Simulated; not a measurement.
# How the conductance of NbN/AlN/NbN changes with thickness

Aim: the conductance of NbN/AlN/NbN junctions as the barrier thickens. Both electrodes are NbN rock salt(111); the barrier is AlN wurtzite(0001) (whole bilayers). In the first transport cell, after relaxation, the nearest pair of electrode and barrier is Nb–N at 2.12 Å, along the normal, at the lower face and Nb–N at 2.92 Å, along the normal, at the upper one. All share a net of side 3.125 Å, which strains the lower electrode by +0.0 % and the barrier by -0.2 %, against typed lattice constants near PBE's. The first steps treat the bulk electrodes alone.

Program: an electronic-structure code. Level of theory: PBE DFT, plane waves, PAW files, in the first sound run; inputs show where later runs differ. Results are calculated unless marked as measured.

**1. Starting point**

The structure is cubic, space group Fm-3m (No. 225). The conventional cell has a = 4.420 Å, b = 4.420 Å, c = 4.420 Å, α = 90.00°, β = 90.00°, γ = 90.00°. Nearest to Nb lie 6 N at 2.21 Å. Nearest to N lie 6 Nb at 2.21 Å. Farther neighbours and most contacts between anions are not listed.

**2. The strained electrode**

The electrode is held to the junction's net and relaxed along the normal; its spacing is used for the ideal lead layers.

File input.yaml:

```yaml
crystal:
  lattice:
    - [3.125, 0.0, 0.0]
    - [-1.5625, 2.7063293868, 0.0]
    - [0.0, 0.0, 7.6563709557]
  atoms:
    - { symbol: Nb, position: [0.0, 0.0, 0.0] }
    - { symbol: "N", position: [0.3333333333, 0.6666666667, 0.1666666667] }
    - { symbol: Nb, position: [0.6666666667, 0.3333333333, 0.3333333333] }
    - { symbol: "N", position: [0.0, 0.0, 0.5] }
    - { symbol: Nb, position: [0.3333333333, 0.6666666667, 0.6666666667] }
    - { symbol: "N", position: [0.6666666667, 0.3333333333, 0.8333333333] }
kpoints:
  mp_grid: { grid: [12, 12, 4] }
scf:
  occupations: { method: fermi_dirac, width: 0.1 }
  max_iter: 150
hamiltonian:
  xc: pbe
relax:
  f_tol: 0.01
  max_steps: 40
  cell: { fix: [a, b, angles] }
```

On the command line:

```console
dft run input.yaml --threads 4 --pin off --max-ram 12288MiB --backend cpu --events-out ev --progress --plain --runs-dir out
```

Numbers of over 12 decimals in the logs are rounded to 6 here.

The program printed:

```text
Engine: dft, aarch64-unknown-linux-gnu
Pseudopotentials: kind: paw
Pseudopotential: Nb, paw, valence charge 13, recommended cutoff 420 eV (normal), Nb.paw
Pseudopotential: N, paw, valence charge 5, recommended cutoff 420 eV (normal), N.paw
Functional definition: PBE
  parameter kappa = 0.804
  parameter beta = 0.066725
  exchange = pbe_x(kappa = kappa, mu = beta*pi^2/3)
  correlation = pbe_c(beta = beta)
Crystal: 6 atoms, lattice volume = 64.752 Å³
Basis set: ecut = 420 eV, 1249 PW (Γ), exchange–correlation on 48×48×108 points (8 copies of the dense FFT grid, shifted against one another)
Bands: 33, of which v1, the nominal top of the filled ones, is band 27 counted from 1 (26 counted from 0)
Symmetry: 36 space group operations
Space group: R-3m (ITA 166), of the structure as read, at distance tolerance 4.0e-5 Å
k-points: 69 of 576
Non-local potential: Nb, projectors of the file, l = 0: 3, l = 1: 2, l = 2: 2, l = 3: 1
Non-local potential: N, projectors of the file, l = 0: 2, l = 1: 2, l = 2: 1
PAW form: soft (Blöchl's): semilocal exchange-correlation on the pseudo side does not see the compensation charge
PAW one-centre angular grid: Nb, 590 points (default); XC on 64 Gauss nodes
PAW one-centre angular grid: N, 110 points (default); XC on 64 Gauss nodes
Initial density: superposition of atomic densities (neutral atoms: chi_scale 0, normalization atom), corrected by the library's trained network
Initial wavefunctions: pseudopotential atomic-orbital guess
Functional: x = pbe(κ = 0.804, μ = 0.219515), c = pbe(β = 0.066725)
SCF iter   1: F=—  HF=-14814.680148 eV  |F-HF|=—  |Δ(HF+E_count)|=         —  Δρ=1.96e-3  dr2=9.58e-4  ethr=1.77e-3  ⟨swp⟩=5.3  Hψ=19950  notcnv=0  defer=14
automatic band count: the SCF goes on with 39 bands, as 33 were too few: the levels above may hold too much charge
preconditioner: auto → Kerker (q_TF=auto, 2.647 Å⁻¹)  [metal: Δε(μ)=0.005 eV  Ē_g=10.001 eV  σ=0.100 eV  W_gap=0.01  n_scr=24 (ndim 8)  ℏωp=25.3 eV  f_vac=0.000  D(μ)=2.91/eV (n_scr^D=36)]
SCF iter   2: F=—  HF=-14814.679701 eV  |F-HF|=—  |Δ(HF+E_count)|=   4.47e-4  Δρ=1.24e-3  dr2=5.04e-4  ethr=1.77e-6  ⟨swp⟩=2.0  Hψ=4774  notcnv=0  defer=12
SCF iter   3: F=—  HF=-14814.679955 eV  |F-HF|=—  |Δ(HF+E_count)|=   2.54e-4  Δρ=2.63e-4  dr2=4.00e-5  ethr=9.33e-7  ⟨swp⟩=2.0  Hψ=3482  notcnv=0  defer=12
SCF iter   4: F=—  HF=-14814.679985 eV  |F-HF|=—  |Δ(HF+E_count)|=   2.98e-5  Δρ=1.13e-4  dr2=7.77e-6  ethr=7.40e-8  ⟨swp⟩=2.0  Hψ=2968  notcnv=0  defer=12
iter 5 did not close the SCF: its close was put off for the readings that it lacked (scf_convergence_deferred on its scf_iter line)
SCF iter   5: F=-14814.679985 eV  HF=-14814.679985 eV  |F-HF|=6.32e-9  |Δ(HF+E_count)|=   3.03e-7  Δρ=1.47e-5  dr2=9.90e-8  ethr=1.44e-8  ⟨swp⟩=2.0  Hψ=3352  notcnv=0  defer=12
SCF iter   6: F=-14814.679985 eV  HF=-14814.679985 eV  |F-HF|=5.91e-10  |Δ(HF+E_count)|=   2.93e-8  Δρ=2.23e-6  dr2=1.67e-9  ethr=1.83e-10  ⟨swp⟩=2.1  Hψ=8302  notcnv=0
SCF 1 converged in 6 iterations: F = -14814.679985 eV  dr2 = 1.67e-9
  greatest PAW one-centre occupation: 0.998 electrons in one spin orbital (limit 2), on the Nb atom at site 4 (counted from 0), in its partial waves of l = 0
relax step   1: F+E_penalty+E_count = -14814.67998491 eV  Δ(F+E_penalty+E_count) = +0.000e0 eV  max|allowed force component| = 5.640e-27 eV/Å  Δτ_max = 0.0000 Å  P = +0.476 GPa  Ω = 64.752 Å³  fix = [a, b, alpha, beta, gamma]  reactions: a +0.660, b +0.660 GPa  (6 SCF iters, dr2 threshold 1.00e-7 eV, accepted)
Crystal: 6 atoms, lattice volume = 64.775 Å³
Bands: 39, of which v1, the nominal top of the filled ones, is band 27 counted from 1 (26 counted from 0)
Initial density: handed on by an earlier stage of this run
Initial wavefunctions: those handed on with the density
iter 1 solved again at ethr=1.01e-8 eV; its pass at ethr=3.10e-3 eV (dr2=5.43e-6 eV) is discarded
SCF iter   1: F=—  HF=-14814.679893 eV  |F-HF|=—  |Δ(HF+E_count)|=         —  Δρ=8.61e-5  dr2=5.11e-6  ethr=1.01e-8  ⟨swp⟩=2.2  Hψ=10782  notcnv=0
preconditioner: auto → Kerker (q_TF=auto, 2.647 Å⁻¹)  [metal: Δε(μ)=0.007 eV  Ē_g=9.992 eV  σ=0.100 eV  W_gap=0.02  n_scr=24 (ndim 8)  ℏωp=25.3 eV  f_vac=0.000  D(μ)=2.93/eV (n_scr^D=36)]
SCF iter   2: F=—  HF=-14814.679929 eV  |F-HF|=—  |Δ(HF+E_count)|=   3.62e-5  Δρ=3.98e-5  dr2=1.19e-6  ethr=9.46e-9  ⟨swp⟩=1.4  Hψ=2724  notcnv=0
SCF iter   3: F=—  HF=-14814.679929 eV  |F-HF|=—  |Δ(HF+E_count)|=   3.08e-7  Δρ=8.28e-6  dr2=5.33e-8  ethr=2.21e-9  ⟨swp⟩=2.0  Hψ=2906  notcnv=0
iter 4 did not close the SCF: its close was put off for the readings that it lacked (scf_convergence_deferred on its scf_iter line)
SCF iter   4: F=-14814.679929 eV  HF=-14814.679929 eV  |F-HF|=9.04e-10  |Δ(HF+E_count)|=   1.52e-8  Δρ=1.79e-6  dr2=1.46e-9  ethr=9.86e-11  ⟨swp⟩=2.1  Hψ=3038  notcnv=0
iter 5 did not close the SCF: its close was put off for the readings that it lacked (scf_convergence_deferred on its scf_iter line)
SCF iter   5: F=-14814.679929 eV  HF=-14814.679929 eV  |F-HF|=1.09e-11  |Δ(HF+E_count)|=  2.49e-10  Δρ=2.66e-7  dr2=3.55e-11  ethr=2.70e-12  ⟨swp⟩=2.0  Hψ=3632  notcnv=0
SCF iter   6: F=-14814.679929 eV  HF=-14814.679929 eV  |F-HF|=3.64e-12  |Δ(HF+E_count)|=  7.28e-12  Δρ=4.26e-8  dr2=9.51e-13  ethr=1.00e-12  ⟨swp⟩=1.0  Hψ=5658  notcnv=0
SCF 2 converged in 6 iterations: F = -14814.679929 eV  dr2 = 9.51e-13
relax step   2: F+E_penalty+E_count = -14814.67992884 eV  Δ(F+E_penalty+E_count) = +5.607e-5 eV  max|allowed force component| = 3.323e-27 eV/Å  Δτ_max = 0.0000 Å  P = +0.366 GPa  Ω = 64.775 Å³  energy of the carried Pulay correction = -6.066e-5 eV  fix = [a, b, alpha, beta, gamma]  reactions: a +0.571, b +0.571 GPa  (6 SCF iters, dr2 threshold 2.95e-8 eV, accepted)
Initial wavefunctions: pseudopotential atomic-orbital guess (no wavefunctions were taken with the density)
iter 1 solved again at ethr=1.07e-7 eV; its pass at ethr=3.10e-3 eV (dr2=5.79e-5 eV) is discarded
SCF iter   1: F=—  HF=-14814.679975 eV  |F-HF|=—  |Δ(HF+E_count)|=         —  Δρ=3.43e-6  dr2=9.68e-10  ethr=1.07e-7  ⟨swp⟩=2.8  Hψ=16511  notcnv=0
eigensolver tolerance schedule: the retry pair's looser diagonalisation over-reported the residual by 59768.68 of it (diagonalisation noise at an unbounded share of the residual, at the tolerance the schedule requests for it); recorded, not acted on — ethr = c·dr2/N_el stays at c = 1.0e-1
SCF iter   2: F=—  HF=-14814.680011 eV  |F-HF|=—  |Δ(HF+E_count)|=   3.62e-5  Δρ=1.71e-6  dr2=3.43e-10  ethr=1.79e-12  ⟨swp⟩=3.4  Hψ=6357  notcnv=0
iter 3 did not close the SCF: its close was put off for the readings that it lacked (scf_convergence_deferred on its scf_iter line)
SCF iter   3: F=-14814.680011 eV  HF=-14814.680011 eV  |F-HF|=8.00e-11  |Δ(HF+E_count)|=  5.68e-10  Δρ=5.46e-7  dr2=2.26e-11  ethr=1.00e-12  ⟨swp⟩=2.0  Hψ=3498  notcnv=0
iter 4 did not close the SCF: its close was put off for the readings that it lacked (scf_convergence_deferred on its scf_iter line)
SCF iter   4: F=-14814.680011 eV  HF=-14814.680011 eV  |F-HF|=1.82e-12  |Δ(HF+E_count)|=  8.00e-11  Δρ=1.06e-7  dr2=3.49e-12  ethr=1.00e-12  ⟨swp⟩=1.0  Hψ=2691  notcnv=0
iter 5 did not close the SCF: its close was put off for the readings that it lacked (scf_convergence_deferred on its scf_iter line)
SCF iter   5: F=-14814.680011 eV  HF=-14814.680011 eV  |F-HF|=0.00e0  |Δ(HF+E_count)|=    0.00e0  Δρ=2.80e-8  dr2=1.42e-13  ethr=1.00e-12  ⟨swp⟩=1.0  Hψ=2691  notcnv=0
iter 6 did not close the SCF: its close was put off for the readings that it lacked (scf_convergence_deferred on its scf_iter line)
SCF iter   6: F=-14814.680011 eV  HF=-14814.680011 eV  |F-HF|=1.82e-12  |Δ(HF+E_count)|=  1.82e-12  Δρ=1.58e-8  dr2=1.18e-13  ethr=1.00e-12  ⟨swp⟩=1.0  Hψ=2691  notcnv=0
SCF iter   7: F=-14814.680011 eV  HF=-14814.680011 eV  |F-HF|=3.64e-12  |Δ(HF+E_count)|=  1.82e-12  Δρ=6.43e-9  dr2=1.17e-14  ethr=1.00e-12  ⟨swp⟩=1.7  Hψ=5751  notcnv=0
SCF 3 converged in 7 iterations: F = -14814.680011 eV  dr2 = 1.17e-14
relax step   3: F+E_penalty+E_count = -14814.68001149 eV  Δ(F+E_penalty+E_count) = -8.265e-5 eV  max|allowed force component| = 1.458e-28 eV/Å  Δτ_max = 0.0000 Å  P = +0.367 GPa  Ω = 64.775 Å³  fix = [a, b, alpha, beta, gamma]  reactions: a +0.572, b +0.572 GPa  stress off target by 4.18e-2 GPa on what of the cell is left free  SCF on the basis re-selected at this cell (its energy is not comparable with the rows above)  (7 SCF iters)
basis re-selected at this cell: Δ(F+E_penalty+E_count) = -8.265e-5 eV, ΔP = +0.001 GPa vs the last step (what re-selecting the basis moved, of the pressure what is left beyond the Pulay correction that the steps carried, after the strain that the cell walked since its last selection, with what the two solves' SCF thresholds leave and, on support functions, any second-order correction that the steps lacked; it is no m [...]
SCF converged after 7 iterations
Free energy (F): -14814.680011 eV
Harris-Foulkes:  -14814.680011 eV  (|F-HF|=3.64e-12)
Internal energy: -14814.583386 eV  (E = F + TS)
E sigma→0 (E₀):  -14814.631699 eV
Entropy (-TS):   -0.096625 eV (-16.104 meV/atom)
Fermi energy:    20.171535 eV
--- Per-component energies (eV) ---
  E_band       = -49.767562
  E_kinetic    = 1582.710244
  E_local      = -2205.040013  (includes V_loc(G=0)·N_el)
  E_nonlocal   = 491.198571
  E_hartree    = 665.967950
  E_xc         = -710.862972
  E_vxc        = -873.724768  (∫ρ·V_xc dr)
  E_paw        = -9599.989556  (= ΣΔE_a)
  E_vpaw       = -376.847755  (= ΣTr[D̂ρ^β])
  E_aug_tail   = 0.000261  (compensation charges beyond the density's cutoff)
  E_ewald      = -5038.567871
  E_smearing   = -0.096625  (= −TS)
  E_closure    = -0.000000  (closes the sum)
  Σ components = -14814.680011   (vs F -14814.680011, Δ=0.00e0)
--- Forces (eV/Å), atoms counted from 1 ---
  atom   1  Nb     0.00000000    -0.00000000     0.00000000
  atom   2  N      0.00000000    -0.00000000     0.00000000
  atom   3  Nb     0.00000000    -0.00000000    -0.00000000
  atom   4  N      0.00000000    -0.00000000     0.00000000
  atom   5  Nb     0.00000000    -0.00000000     0.00000000
  atom   6  N     -0.00000000    -0.00000000     0.00000000
  max |Σ_I F_I| component: 4.02e-28 eV/Å
--- Stress (GPa, compression-positive) ---
        0.571661       0.000000       0.000000
        0.000000       0.571661      -0.000000
        0.000000      -0.000000      -0.041823
  P = ⅓ Tr σ = 0.3672 GPa (3.672 kbar)
--- Relaxed structure (2 steps of the walk, 2 accepted, 1 SCFs on fresh bases) ---
  F+E_penalty+E_count = -14814.68001149 eV   max|allowed force component| = 1.458e-28 eV/Å   (the final SCF, on the basis selected at the relaxed cell)
  cell:  # Å, volume = 64.7750 Å³
    - [3.125000, 0, 0]
    - [-1.562500, 2.706329, 0]
    - [0, 0, 7.659084]
  atoms:
    - { symbol: Nb, position: [0, 0, 0] }
    - { symbol: N, position: [0.333333, 0.666667, 0.166667] }
    - { symbol: Nb, position: [0.666667, 0.333333, 0.333333] }
    - { symbol: N, position: [0, 0, 0.500000] }
    - { symbol: Nb, position: [0.333333, 0.666667, 0.666667] }
    - { symbol: N, position: [0.666667, 0.333333, 0.833333] }
```

The job ended after 6.2 s (4 threads of Arm Neoverse V1, shared host; peak memory 0.47 GiB; 23 s of CPU time).

Little changed from the start: no atom moved by 0.005 Å and no cell edge by 0.1 %.

This step gave:

```
free energy  : -14814.6800 eV
Fermi energy : 20.17 eV
pressure     : 0.3672 GPa
```

[end of part 1 of 7]

[Logs are printed without paths, hosts, clocks, repeated set-up lines and the standing remarks that a program may print on its own settings, such as how far it seeks lower states.]

[Hosts, paths, dates, database ids (printed as entryN), source tags and the programs' standing remarks are cut or masked in the printed files.]
